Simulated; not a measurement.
# Structural relaxation of random alloy of the monoclinic HfO2-TiO2 line, x = 0.3125 (96 atoms)

Aim: bring random alloy of the monoclinic HfO2-TiO2 line, x = 0.3125 (96 atoms) to a nearby minimum of the energy and see what moves.

Method: Kohn-Sham DFT, PBE, PAW (set soft_2), plane waves.

This is a report of a sequence of runs, with most program output left out.

**1. The structure**

The cell holds 96 atoms: 22 Hf, 64 O and 10 Ti. Its edges and angles: a = 10.119 Å, b = 10.218 Å, c = 10.473 Å, α = 90.0°, β = 99.6°, γ = 90.0°. It derives from HfO2 (monoclinic HfO2-TiO2) and TiO2, repeated 2×2×2. Monoclinic HfO2-TiO2: 96 atoms, 10 of 32 Hf sites given to Ti at random, cell and internal coordinates interpolated linearly between the end members (Vegard's rule); not relaxed, displaced by a Gaussian of 0.02 Å. Lattice constants are starting values near those of PBE.

Limits known from the start: The host structure and its lattice constant were typed by rule, without a check against the phase diagram. Spin–orbit coupling is left out, which matters for the levels of the heavy elements.

**2. Single point at the start**

The forces at the start show how far the geometry lies from a minimum of this functional.

input.yaml

```yaml
crystal:
  lattice:
    - [10.11912, 0.0, 0.0]
    - [0.0, 10.21755, 0.0]
    - [-1.74665, 0.0, 10.32681]
  atoms:
    - { symbol: Hf, position: [0.14078, 0.01865, 0.10298] }
    - { symbol: Hf, position: [0.35936, 0.27154, 0.14154] }
    - { symbol: Hf, position: [0.36581, 0.47866, 0.39662] }
    - { symbol: Hf, position: [0.13657, 0.23301, 0.35001] }
    - { symbol: O, position: [0.03674, 0.16525, 0.1757] }
    - { symbol: O, position: [0.46053, 0.41566, 0.0748] }
    - { symbol: O, position: [0.46272, 0.33514, 0.32437] }
    - { symbol: O, position: [0.03943, 0.08576, 0.42447] }
    - { symbol: O, position: [0.22624, 0.37766, 0.23976] }
    - { symbol: O, position: [0.27383, 0.12848, 0.01103] }
    - { symbol: O, position: [0.2739, 0.12022, 0.25867] }
    - { symbol: O, position: [0.22283, 0.36969, 0.48998] }
    - { symbol: Ti, position: [0.1361, 0.02031, 0.60721] }
    - { symbol: Ti, position: [0.36342, 0.26947, 0.64428] }
    - { symbol: Ti, position: [0.36079, 0.48346, 0.8961] }
    - { symbol: Ti, position: [0.13719, 0.23052, 0.85807] }
    - { symbol: O, position: [0.03734, 0.16721, 0.67408] }
    - { symbol: O, position: [0.46219, 0.41376, 0.57582] }
    - { symbol: O, position: [0.46287, 0.33515, 0.82812] }
    - { symbol: O, position: [0.03914, 0.08456, 0.92521] }
    - { symbol: O, position: [0.22318, 0.38145, 0.74099] }
    - { symbol: O, position: [0.27489, 0.12996, 0.50985] }
    - { symbol: O, position: [0.27847, 0.12397, 0.76423] }
    - { symbol: O, position: [0.22157, 0.36817, 0.98902] }
    - { symbol: Hf, position: [0.13817, 0.52157, 0.10461] }
    - { symbol: Hf, position: [0.35853, 0.76925, 0.1476] }
    - { symbol: Ti, position: [0.36263, 0.98164, 0.39557] }
    - { symbol: Hf, position: [0.13749, 0.73052, 0.35479] }
    - { symbol: O, position: [0.03717, 0.66623, 0.1722] }
    - { symbol: O, position: [0.46412, 0.91624, 0.07869] }
    - { symbol: O, position: [0.46524, 0.83436, 0.32577] }
    - { symbol: O, position: [0.03576, 0.58483, 0.42365] }
    - { symbol: O, position: [0.22361, 0.87909, 0.2388] }
    - { symbol: O, position: [0.27729, 0.62812, 0.01237] }
    - { symbol: O, position: [0.27593, 0.62216, 0.25788] }
    - { symbol: O, position: [0.22452, 0.87245, 0.48815] }
    - { symbol: Ti, position: [0.13676, 0.51991, 0.60134] }
    - { symbol: Ti, position: [0.36259, 0.77151, 0.64434] }
    - { symbol: Hf, position: [0.36293, 0.97758, 0.89593] }
    - { symbol: Hf, position: [0.13469, 0.73235, 0.85479] }
    - { symbol: O, position: [0.03738, 0.66448, 0.67597] }
    - { symbol: O, position: [0.4673, 0.91236, 0.57889] }
    - { symbol: O, position: [0.46582, 0.83466, 0.82418] }
    - { symbol: O, position: [0.0385, 0.58365, 0.92233] }
    - { symbol: O, position: [0.22233, 0.88008, 0.74154] }
    - { symbol: O, position: [0.27389, 0.63002, 0.50778] }
    - { symbol: O, position: [0.27702, 0.62109, 0.75964] }
    - { symbol: O, position: [0.22455, 0.8727, 0.99145] }
    - { symbol: Hf, position: [0.63882, 0.02012, 0.10415] }
    - { symbol: Hf, position: [0.8637, 0.27031, 0.14732] }
    - { symbol: Hf, position: [0.86198, 0.47538, 0.39801] }
    - { symbol: Hf, position: [0.64204, 0.23101, 0.35381] }
    - { symbol: O, position: [0.53674, 0.16577, 0.17353] }
    - { symbol: O, position: [0.96045, 0.41499, 0.07457] }
    - { symbol: O, position: [0.96366, 0.33342, 0.32746] }
    - { symbol: O, position: [0.53673, 0.08593, 0.42391] }
    - { symbol: O, position: [0.72861, 0.37529, 0.23875] }
    - { symbol: O, position: [0.7772, 0.13395, 0.00952] }
    - { symbol: O, position: [0.77603, 0.12056, 0.26258] }
    - { symbol: O, position: [0.72383, 0.37233, 0.48938] }
    - { symbol: Ti, position: [0.6354, 0.02046, 0.60497] }
    - { symbol: Hf, position: [0.8646, 0.26963, 0.6448] }
    - { symbol: Hf, position: [0.86346, 0.48062, 0.89654] }
    - { symbol: Hf, position: [0.63773, 0.23242, 0.85472] }
    - { symbol: O, position: [0.54098, 0.16817, 0.67478] }
    - { symbol: O, position: [0.95992, 0.41718, 0.57731] }
    - { symbol: O, position: [0.96447, 0.33604, 0.82572] }
    - { symbol: O, position: [0.53928, 0.0829, 0.92729] }
    - { symbol: O, position: [0.72132, 0.37555, 0.7368] }
    - { symbol: O, position: [0.77439, 0.12681, 0.51379] }
    - { symbol: O, position: [0.77523, 0.11837, 0.76216] }
    - { symbol: O, position: [0.72363, 0.36858, 0.9917] }
    - { symbol: Hf, position: [0.63945, 0.519, 0.10673] }
    - { symbol: Hf, position: [0.86267, 0.77302, 0.14697] }
    - { symbol: Hf, position: [0.86492, 0.98036, 0.39364] }
    - { symbol: Ti, position: [0.64252, 0.72908, 0.35361] }
    - { symbol: O, position: [0.5357, 0.6656, 0.17397] }
    - { symbol: O, position: [0.964, 0.91729, 0.07997] }
    [... 12 atom lines left out ...]
    - { symbol: O, position: [0.96491, 0.83702, 0.82797] }
    - { symbol: O, position: [0.53846, 0.58228, 0.92182] }
    - { symbol: O, position: [0.72157, 0.88141, 0.73951] }
    - { symbol: O, position: [0.77812, 0.62747, 0.50915] }
    - { symbol: O, position: [0.77571, 0.6228, 0.76012] }
    - { symbol: O, position: [0.72498, 0.87103, 0.99034] }
kpoints:
  mp_grid: { grid: [2, 2, 2] }
hamiltonian:
  xc: pbe
scf:
  occupations: { method: fermi_dirac, width: 0.025 }
output:
  forces: true
```

On the command line:

```console
> dft run input.yaml --threads 6 --pin off --max-ram 102400MiB --backend cuda --events-out ev --progress --plain --runs-dir out
```

The job ended after 6.3 s (1 × NVIDIA H100 80GB HBM3 with 6 threads of AMD EPYC 7R13 (Zen 3), shared host; peak memory 1.4 GiB).

That memory is the host's; the program planned up to 17.5 GiB on the GPU.

The run gave:

```yaml
free_energy: -407335.9757 eV
free_energy_per_atom: -4243.0831 eV/atom
scf_cycles: 12
r_m_s_force_component: 0.7341 eV/Å
longest_force: 2.603 eV/Å
fermi_energy: 13.88 eV
```

The r.m.s. force component of 0.73 eV/Å sets the starting point.

Neighbours are counted within 2.82 Å (O-Hf), 2.64 Å (O-Ti).

Length of the force by element and coordination:

```csv
element,coordination,atoms,mean length of the force (eV/Å),spread,least,most
Hf,all,22,1.14,0.436,0.307,1.97
O,all,64,1.20,0.604,0.214,2.60
O,3,32,1.46,0.674,0.214,2.60
O,4,32,0.933,0.365,0.221,1.66
Ti,all,10,0.812,0.282,0.248,1.32
```

**3. Cell and atoms relaxed**

The cell is relaxed with the atoms, since the starting lattice needn't suit this functional.

Edit input.yaml of step 2 so:

```diff
@@ -15 +15,5 @@
   forces: true
+relax:
+  f_tol: 0.04
+  max_steps: 150
+  cell: {}
```

Elapsed: 49 s, on 1 × NVIDIA H100 80GB HBM3 with 6 threads; peak memory 1.5 GiB; 2.1 min of CPU time.

That memory is the host's; the program planned up to 17.8 GiB on the GPU.

The program notes that the band table was not solved further than the SCF left it.

Relaxation path:

```csv
step,energy less that of the first step (eV),largest force component (eV/Å),pressure (GPa),volume (Å³)
1,0.0000,2.3114,4.16,1067.72
2,-3.2651,0.9138,-2.14,1083.29
3,-4.0231,2.0673,1.86,1073.55
4,-4.2007,0.7572,-1.32,1095.72
5,-4.4691,0.1003,0.00,1085.57
6,-4.4730,0.0536,-0.04,1086.56
7,-4.4754,0.0289,0.01,1086.26
8*,-4.5784,0.0288,0.17,1086.26
9,-4.5744,0.0108,0.01,1087.43
10*,-4.5801,0.0108,0.01,1087.43
```

Relaxation steps marked * repeat the geometry before them on a plane-wave basis chosen anew for their cell, so energy and pressure can jump there.

```csv
cell as run,before,after,change
a (Å),10.119,10.157,+0.4 %
b (Å),10.218,10.253,+0.3 %
c (Å),10.473,10.600,+1.2 %
α (°),90.00,89.74,-0.3 %
β (°),99.60,99.92,+0.3 %
γ (°),90.00,89.94,-0.1 %
volume (Å³/atom),11.12,11.33,+1.8 %
```

The atoms that moved most (Å, as changes of fractional coordinates times the final cell):

```csv
atom,dx,dy,dz,length
O22,-0.080,0.110,0.251,0.285
O11,0.064,-0.084,0.183,0.211
Ti14,-0.140,0.156,0.014,0.210
Ti27,0.147,-0.145,-0.004,0.207
O36,0.175,0.085,-0.064,0.205
O45,0.042,0.041,-0.184,0.193
O84,0.061,-0.124,-0.131,0.191
Ti15,0.027,-0.145,-0.104,0.180
```

The relaxation changed the energy by -47.7 meV/atom, and atoms moved by 0.12 Å r.m.s., 0.28 Å at most.

**4. Distances and neighbours after relaxation**

Bonds before and after, by the cutoffs listed below:

```csv
pair,bonds before,bonds after,mean before (Å),mean after (Å),spread before (Å),spread after (Å)
O-Hf,154,154,2.119,2.153,0.079,0.088
O-Ti,70,70,2.121,2.093,0.080,0.174
```

Density 8.29 g/cm³, 11.33 Å³ an atom.

Pair distribution functions g(r), in bins of 0.2 Å:

```csv
r (Å),total,O-O,O-Hf,O-Ti,Hf-Hf,Hf-Ti,Ti-Ti
1.80,0.24,0.00,0.00,1.75,0.00,0.00,0.00
2.00,1.90,0.00,3.35,6.29,0.00,0.00,0.00
2.20,2.25,0.00,6.41,2.09,0.00,0.00,0.00
2.40,0.53,0.66,0.51,0.60,0.00,0.00,0.00
2.60,1.23,2.69,0.00,0.30,0.00,0.00,0.00
2.80,1.10,2.48,0.00,0.00,0.00,0.00,0.00
3.00,0.81,1.82,0.00,0.00,0.00,0.00,0.00
3.20,0.36,0.55,0.00,0.00,0.50,1.11,3.38
3.40,0.94,0.64,0.03,0.00,6.57,5.17,5.17
3.60,0.96,0.64,1.24,1.11,1.28,1.25,1.31
3.80,1.25,0.99,1.27,1.88,1.32,1.33,2.42
4.00,1.32,1.32,1.34,0.93,2.35,1.46,0.00
4.20,1.09,0.86,1.37,1.87,0.00,0.23,1.97
4.40,1.15,0.67,1.97,1.50,0.09,0.50,0.88
4.60,0.93,0.63,1.34,1.45,0.60,0.09,0.00
4.80,0.85,0.60,1.35,1.23,0.00,0.00,0.00
5.00,0.73,0.92,0.44,0.55,0.91,1.25,0.35
5.20,1.04,1.44,0.56,0.42,1.53,1.59,1.64
5.40,1.29,1.79,0.95,1.06,0.38,0.82,0.00
5.60,0.88,0.94,0.87,0.76,0.22,1.30,1.08
5.80,1.08,0.92,1.02,0.99,2.29,1.82,0.78
6.00,0.71,0.80,0.70,0.75,0.30,0.38,0.00
6.20,1.06,1.46,0.61,0.70,1.16,1.38,0.67
6.40,1.13,1.02,1.24,0.99,1.43,1.45,1.90
6.60,0.94,0.68,1.00,1.23,1.41,1.67,0.39
6.80,1.11,0.77,1.54,1.54,0.73,0.73,0.75
7.00,0.61,0.50,0.84,0.81,0.00,0.32,0.18
7.20,1.23,1.25,1.03,1.10,1.79,1.78,1.99
```

Bonds by pair of elements; cutoffs follow the first minimum of g(r), held within bounds set by covalent radii, and pairs that aren't listed don't count as bonded:

```csv
pair A-B,cutoff (Å),bonds,mean length (Å),spread (Å),shortest (Å),B about A,A about B
O-Hf,2.82,154,2.15,0.088,2.01,2.41,7
O-Ti,2.98,70,2.09,0.174,1.82,1.09,7
```

How many atoms have how many bonded neighbours:

```csv
element,mean,3,4,7
Hf,7,0,0,22
O,3.5,32,32,0
Ti,7,0,0,10
```

Bond angles (no mean is given where the spread exceeds 20°):

```csv
angle,count,mean (°),spread (°)
O-Hf-O,462,-,-
O-Ti-O,210,-,-
Hf-O-Hf,142,112,14.7
Hf-O-Ti,112,113,15.4
Ti-O-Ti,34,114,15.7
```

Bond length by coordination (bonds to H left out):

```csv
element,coordination,atoms,mean bond length (Å)
O,3,32,2.06
O,4,32,2.19
```

First main peaks of g(r), for some of the pairs, lie near 2.60 Å (O-O), 2.14 Å (O-Hf), 2.01 Å (O-Ti), 3.43 Å (Hf-Hf) and 3.36 Å (Hf-Ti). With the cutoffs above, all Hf atoms have 7, 50 % of O atoms have 3 and as many 4 and all Ti atoms have 7 bonded neighbours.

**5. Single point at the relaxed geometry**

The electronic structure is read at the final geometry, in a run of its own.

input.yaml

```yaml
crystal:
  lattice:
    - [10.15737, 0.00494, -0.03527]
    - [0.00499, 10.25319, 0.0243]
    - [-1.78925, 0.0237, 10.44777]
  atoms:
    - { symbol: Hf, position: [0.13771, 0.01872, 0.10741] }
    - { symbol: Hf, position: [0.36103, 0.26954, 0.14317] }
    - { symbol: Hf, position: [0.36112, 0.4782, 0.3978] }
    - { symbol: Hf, position: [0.14519, 0.22472, 0.36404] }
    [... 86 atom lines left out ...]
    - { symbol: O, position: [0.96142, 0.84567, 0.82337] }
    - { symbol: O, position: [0.52226, 0.58461, 0.92013] }
    - { symbol: O, position: [0.71706, 0.88647, 0.72807] }
    - { symbol: O, position: [0.77677, 0.62465, 0.51343] }
    - { symbol: O, position: [0.77052, 0.62464, 0.76054] }
    - { symbol: O, position: [0.72646, 0.87561, 0.97675] }
kpoints:
  mp_grid: { grid: [2, 2, 2] }
hamiltonian:
  xc: pbe
scf:
  occupations: { method: fermi_dirac, width: 0.025 }
output:
  forces: true
  stress: true
  populations: true
  dos:
    method: { smearing: { sigma: 0.08 } }
    de: 0.05
    projected: { site_lists: { Hf: [Hf], O: [O], Ti: [Ti] } }
  eigenvalues: true
  write_density: true
  write_potential: true
  volumetric_format: npy
```

Wall time 12 s (1 × NVIDIA H100 80GB HBM3 with 6 threads); peak memory 2.9 GiB.

That memory is the host's; the program planned up to 19.6 GiB on the GPU.

The run gave:

```
free energy                                      : -407340.5558 eV
free energy per atom                             : -4243.1308 eV/atom
SCF cycles                                       : 11
pressure                                         : 0.01032 GPa
r.m.s. force component                           : 0.00296 eV/Å
longest force                                    : 0.01264 eV/Å
Fermi energy                                     : 13.78 eV
gap (highest filled to lowest empty level) : 2.715 eV
spilling of the projection                       : 0.002717
```

Löwdin charges by element and coordination (they lack the spilled electrons, 0.030 e an atom on average):

```csv
element,coordination,atoms,mean charge (e),spread,least,most
Hf,all,22,1.41,0.0066,1.40,1.43
O,all,64,-0.656,0.0315,-0.711,-0.589
O,3,32,-0.628,0.0164,-0.652,-0.589
O,4,32,-0.684,0.0113,-0.711,-0.651
Ti,all,10,1.38,0.0098,1.36,1.39
```

States in the cell by windows of 1 eV, zero at the Fermi level; the larger projections on atomic orbitals stand beside the total:

```csv
from (eV),to (eV),total,O p,Ti d,Hf d,O s,Hf f
-18,-17,87.5,0.3,2.2,6.8,73.8,0.4
-17,-12,0.0,0.0,0.0,0.0,0.0,0.0
-12,-11,308.0,1.1,0.0,0.1,0.4,306.3
-11,-7,0.0,0.0,0.0,0.0,0.0,0.0
-7,-6,21.8,15.1,0.9,3.8,0.2,0.1
-6,-5,85.0,60.9,6.2,14.1,0.6,0.2
-5,-4,68.6,53.1,4.5,7.4,0.8,0.2
-4,-3,76.9,63.1,4.3,6.3,0.8,0.3
-3,-2,98.1,86.8,3.5,4.9,0.5,0.3
-2,-1,33.6,31.4,0.6,0.9,0.1,0.1
-1,1,0.0,0.0,0.0,0.0,0.0,0.0
1,2,28.7,3.2,23.5,1.2,0.2,0.0
2,3,33.3,4.9,24.1,2.5,1.0,0.0
3,4,52.5,8.2,19.0,21.6,1.8,0.0
```

Between -26 and -18 eV lie 41 more states.

The stored curve holds about 820 of the 1076 electrons; the rest, give or take the few that broadening carries across the Fermi level, lie in deeper levels below its range.

The levels nearest the highest filled one (over half full), pooled over k-points and spins:

```csv
level less the highest filled one (eV),occupation
-0.0958,2
-0.0819,2
-0.0767,2
-0.0679,2
-0.0051,2
0,2
2.71,0
2.73,0
2.75,0
2.76,0
2.76,0
2.76,0
```

Electrostatic potential energy in the bc plane at fractional x = 0.131, with atoms of Hf and Ti within 0.2 Å of it. With pseudopotentials it is smooth inside the atoms' cores, unlike the true potential.

Ten even steps from '0' (-27 eV) to '9' (19 eV), each cell a mean:
```
88998878899999888998878899999
99987433689999999986434789999
99984100279999999862000379999
99973000269999999850010278999
99986212479999999873001479999
99998767899999999987545789999
88899999999999878888888999998
33578999999987434689999999986
00148999999984100379999999962
00048999999973000269999999861
11368999999986212589999999974
76789999999998767899999999998
99988777899999999998777899999
99986312479999999986323689999
99973000158999999872000268999
99973000058999999862000168999
99986211378999999974101479999
99998766789999999987656789999
77889999999998878899889999988
22578999999986324689999999864
00158999999862000379999999740
10058999999861010268999999730
00368999999873001479999999852
56789999999987556789999999986
```
Columns run along b (10.3 Å; values clipped at the 3rd and 97th percentile), rows up along c (10.6 Å). Atoms in or near the plane, at fractional coordinates: Hf at (0.02, 0.11), Hf at (0.22, 0.36), Ti at (0.03, 0.61), Ti at (0.22, 0.86), Hf at (0.52, 0.10), Hf at (0.73, 0.36), Ti at (0.53, 0.61), Hf at (0.73, 0.85).

Valence density in the bc plane at fractional x = 0.131, with atoms of Hf and Ti within 0.2 Å of it. It is the smooth field of the valence electrons, not physical close to the nuclei.

Values in e/Å³, 13 rows by 16 columns, each cell a mean:
```
 0  0  0  1  0  0  0  0  0  0  0  1  0  0  0  0
 0  0  2  7  4  0  0  0  0  0  2 17  9  0  0  0
 0  0  1  3  2  0  0  0  0  0  1  9  5  0  0  0
 0  0  0  0  0  0  0  0  0  0  0  0  0  0  0  0
 6  3  0  0  0  0  0  1  6  3  0  0  0  0  0  1
 5  3  0  0  0  0  0  1  5  2  0  0  0  0  0  1
 0  0  0  0  0  0  0  0  0  0  0  0  0  0  0  0
 0  0  1  9  5  0  0  0  0  0  1  7  5  0  0  0
 0  0  2 17  9  0  0  0  0  0  2 16 12  1  0  0
 0  0  0  1  1  0  0  0  0  0  0  1  1  0  0  0
 4  1  0  0  0  0  0  1  3  1  0  0  0  0  0  1
23  6  0  0  0  0  0  6 23  6  0  0  0  0  0  7
 4  1  0  0  0  0  0  1  4  1  0  0  0  0  0  1
```
Columns run along b (10.3 Å), rows up along c (10.6 Å). Atoms in or near the plane, at fractional coordinates: Hf at (0.02, 0.11), Hf at (0.22, 0.36), Ti at (0.03, 0.61), Ti at (0.22, 0.86), Hf at (0.52, 0.10), Hf at (0.73, 0.36), Ti at (0.53, 0.61), Hf at (0.73, 0.85).

Mean Löwdin charges: Hf +1.41, O -0.66, Ti +1.38 e. The largest share in the top eV of filled states is O p (93 % of the projected weight), and in the lowest eV of empty states Ti d (81 % of the projected weight).

The surroundings of Ti13, one of the 10 Ti atoms, nearest first, numbered as they follow in the input and with coordinates relative to it.

```csv
atom,x,y,z,distance (Å),bonds,Löwdin charge (e)
Ti13,0.00,0.00,0.00,0.00,7,1.39
O17,-1.15,1.26,0.76,1.87,3,-0.59
O8,-0.72,0.57,-1.77,2.00,3,-0.63
O22,1.50,1.11,-0.78,2.03,4,-0.67
O90,-1.58,-1.22,-0.34,2.03,3,-0.64
O45,0.67,-1.51,1.20,2.05,4,-0.70
O23,1.05,1.03,1.69,2.24,4,-0.68
O36,1.28,-1.55,-1.33,2.41,4,-0.69
Hf4,0.53,1.97,-2.55,3.26,7,1.41
Ti16,-0.50,1.94,2.61,3.29,7,1.38
Hf75,-2.41,-0.60,-2.19,3.31,7,1.41
Ti14,2.10,2.59,0.39,3.36,7,1.38
Ti38,2.28,-2.54,0.29,3.42,7,1.38
Hf39,1.72,-0.50,2.93,3.43,7,1.41
```

The column of bonds counts only the pairs O-Hf within 2.82 Å, O-Ti within 2.98 Å; other neighbours, such as metal atoms beside each other in a compound, aren't counted, and periodic images can show an atom twice.

**6. K-mesh 3×3×3**

Large cells are often run on few k-points; this run checks whether the reference had enough.

Edit input.yaml of step 5 so:

```diff
@@ -8,3 +8,3 @@
 kpoints:
-  mp_grid: { grid: [2, 2, 2] }
+  mp_grid: { grid: [3, 3, 3] }
 hamiltonian:
@@ -22,4 +22 @@
   eigenvalues: true
-  write_density: true
-  write_potential: true
-  volumetric_format: npy
```

The job ended after 20 s (1 × NVIDIA H100 80GB HBM3 with 6 threads; peak memory 2.9 GiB; 53 s of CPU time).

That memory is the host's; the program planned up to 31.1 GiB on the GPU.

Geometry and reference: those of the single point at the relaxed geometry.

Forces differ from those of the single point at the relaxed geometry by 0.062 meV/Å r.m.s. It took 20 s and 11 cycles; the reference's time can't be set against it, since the two runs asked for unlike analyses.

**7. Coarser k-mesh (Γ alone)**

 Besides, the k-mesh goes from 2×2×2 to 1×1×1.

Edit input.yaml of step 6 so:

```diff
@@ -8,3 +8,3 @@
 kpoints:
-  mp_grid: { grid: [3, 3, 3] }
+  mp_grid: { grid: [1, 1, 1] }
 hamiltonian:
```

It took 8.6 s on 1 × NVIDIA H100 80GB HBM3 with 6 threads; peak memory 1.2 GiB; 6 s of CPU time.

That memory is the host's; the program planned up to 4.5 GiB on the GPU.

Geometry and reference: those of the single point at the relaxed geometry.

Forces differ from those of the single point at the relaxed geometry by 8.1 meV/Å r.m.s.; the energy by +2.4 meV/atom, the pressure by +0.036 GPa and the gap by +0.013 eV.

(Part 1 of 2 ends here.)

[Logs are printed without paths, hosts, clocks, repeated set-up lines and the standing remarks that a program may print on its own settings, such as how far it seeks lower states.]

[Hosts, paths, dates, database ids (printed as entryN), source tags and the programs' standing remarks are cut or masked in the printed files.]
